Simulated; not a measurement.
# TiC/MgO/NbB2: predicting the conductance of a thicker barrier

Set-up. Plane waves with PAW datasets, PBE. Interfaces are relaxed in a short slab (with D3(BJ) where the barrier is layered), set between ideal electrode layers that go on as semi-infinite leads, and the zero-bias conductance G at 300 K comes from T(E) on a typed mesh. The error is the largest of the program's estimates from energy step, mesh, the leads' potential steps and neutrality; its separate bound for narrow resonances between the energies solved isn't counted and can be far larger. The lower electrode is TiC (rock salt 111), the upper NbB2 (AlB2 0001) and the barrier MgO (rock salt 111), on a net of side 3.062 Å; d is the distance between the electrodes' last planes.

Runs in hand:

| planes in the barrier | d (Å) | G (S/m²) | error (%) | lead step (meV) |
| --- | --- | --- | --- | --- |
| 5 | 10.27 | 1.34e11 | 28 | 5 |
| 7 | 12.71 | 2.33e10 | 38 | 15 |
| 9 | 15.15 | 4.77e9 | 33 | 15 |
| 11 | 17.60 | 1.01e9 | 32 | 5 |

**Question.** A further run has 13 planes, d = 20.04 Å. Fit G ∝ exp(−βd) to the rows shown and predict its conductance.

A: Take y = ln G: 25.62, 23.87, 22.29 and 20.73. The means are d = 13.93 Å and y = 23.13; Σ(Δd Δy) = −19.87 and Σ(Δd)² = 29.84, so the slope is −0.666 Å⁻¹ (β = 0.666 Å⁻¹). At d = 20.04 Å, y = 23.13 − 0.666 × 6.11 = 19.06, or G = 1.90e8 S/m².

Check: The run gave 2.24e8 S/m², with an error estimate of 28 % and a lead step of 15 meV. The prediction is 0.85 times that, too low by 15 %. That lies within the runs' own error estimates, carried through the fit.

**Limits.** The interfaces are ideal, one cell wide, strained to a common net and relaxed from one registry with their symmetry kept. PBE's gaps are too small, so true decay constants are likely larger where the Fermi level lies deep in a gap. No spin-orbit coupling, phonons, disorder or image charges enter. The rows shown are chosen by tests on error estimates (under 100 to 120 %), lead steps (under 150 meV, though the program warns over 25), intact interfaces and, for fits, a steady trend in the rows shown; the data set holds 414 series of this kind, and not all pass.

Measured cost of this study's runs, whether or not they are used above (PBE, cutoff 420 eV), all on 4 threads of Arm Neoverse V2, shared host:

| run | formula | atoms | k-mesh | wall time |
| --- | --- | --- | --- | --- |
| cell relaxation | TiC | 6 | 12×12×4 | 5.8 s |
| cell relaxation | NbB2 | 3 | 12×12×9 | 2.8 s |
| relaxation of atoms | Mg4Ti2Nb2B4C2O3 | 17 | 8×8×1 | 39 s |
| SCF and transmission | Mg3Ti8Nb8B14C7O2 | 42 | 12×12×1 | 3.1 min |
| SCF and transmission | Mg4Ti8Nb8B14C7O3 | 44 | 12×12×1 | 3.3 min |
| SCF and transmission | Mg5Ti8Nb8B14C7O4 | 46 | 12×12×1 | 3.8 min |
| SCF and transmission | Mg6Ti8Nb8B14C7O5 | 48 | 12×12×1 | 4.5 min |
| SCF and transmission | Mg7Ti8Nb8B14C7O6 | 50 | 12×12×1 | 4.8 min |
